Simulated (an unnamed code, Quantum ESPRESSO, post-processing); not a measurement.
Computed results, one entry a study.

```cif
data_cu13b3n3
_symmetry_space_group_name_H-M 'P 1'
_symmetry_Int_Tables_number 1
_cell_length_a 2.5739
_cell_length_b 2.5739
_cell_length_c 36.4787
_cell_angle_alpha 90.000
_cell_angle_beta 90.000
_cell_angle_gamma 60.000
_cell_volume 209.29
loop_
_atom_site_label
_atom_site_type_symbol
_atom_site_fract_x
_atom_site_fract_y
_atom_site_fract_z
_atom_site_occupancy
Cu1 Cu 0.00000 0.00000 0.00000 1
Cu2 Cu 0.33333 0.33333 0.05761 1
Cu3 Cu 0.66667 0.66667 0.11522 1
Cu4 Cu 0.00000 0.00000 0.17283 1
Cu5 Cu 0.33333 0.33333 0.23044 1
Cu6 Cu 0.66667 0.66667 0.28805 1
B7 B 0.66667 0.66667 0.35110 1
N8 N 0.00000 0.00000 0.35110 1
B9 B 0.00000 0.00000 0.44239 1
N10 N 0.66667 0.66667 0.44239 1
B11 B 0.66667 0.66667 0.53368 1
N12 N 0.00000 0.00000 0.53368 1
Cu13 Cu 0.66667 0.66667 0.59673 1
Cu14 Cu 0.00000 0.00000 0.65434 1
Cu15 Cu 0.33333 0.33333 0.71195 1
Cu16 Cu 0.66667 0.66667 0.76956 1
Cu17 Cu 0.00000 0.00000 0.82717 1
Cu18 Cu 0.33333 0.33333 0.88478 1
Cu19 Cu 0.66667 0.66667 0.94239 1
_calc_subject '3 layers of hexagonal BN between Cu(111) leads, 2.3 Å off each face: ballistic transmission'
_calc_method 'plane-wave DFT, LDA, GBRV ultrasoft pseudopotentials (and 3 further levels or steps)'
_calc_program 'Quantum ESPRESSO 7.5, the unnamed code and post-processing'
_calc_settings_of_one_run 'cutoff 40 Ry, smearing, Marzari-Vanderbilt smearing, smearing width 0.01 Ry, SCF threshold 1.00e-7 Ry, gbrv-lda-1.5 potentials, 11×11×1 k-mesh, mpi ranks 4, pools 4, omp threads 1, 3 layers'
_calc_notes 'This run has no spin polarisation although its electron count is odd. The unnamed code finds a step of 97 meV across the lead’s period inside the junction cell: the lead is too short to be bulk-like, which bears on both codes. Points with over 2.5 times the mean carry 50 % of T, so the mean leans on few points, and the mesh was not tested. The geometry is as built, not relaxed, and the leads are short. A semilocal barrier gap is too small, so real barriers mostly pass less.'
_calc_conductance_from_t_at_the_fermi_level_a_cell '7.9e-4 G₀'
_calc_conductance_per_area '1.06 S/μm²'
_calc_lead_channels_per_spin '0.77'
_calc_the_same_conductance_by_dft '7.6e-4 G₀'
```

Measured cost of this study's runs, whether or not they are used above (LDA, Cu13B3N3, 19 atoms), on shared hosts:

| program | run | k-mesh | cutoff | hardware | wall time |
| --- | --- | --- | --- | --- | --- |
| unnamed code | SCF and transmission | 11×11×1 | 420 eV | 4 threads of Arm Neoverse V2 | 28 s |

Each time is that of one step. Some steps read the files of earlier runs, which need not all be listed here.

[Logs are printed without paths, hosts, clocks, repeated set-up lines and the standing remarks that a program may print on its own settings, such as how far it seeks lower states.]

[Hosts, paths, dates, database ids (printed as entryN), source tags and the programs' standing remarks are cut or masked in the printed files.]

[Maps of the electrostatic potential energy from the unnamed code leave out the sawtooth potential of an applied field or a dipole correction, so their vacuum need not be flat; planar profiles and work functions include it.]
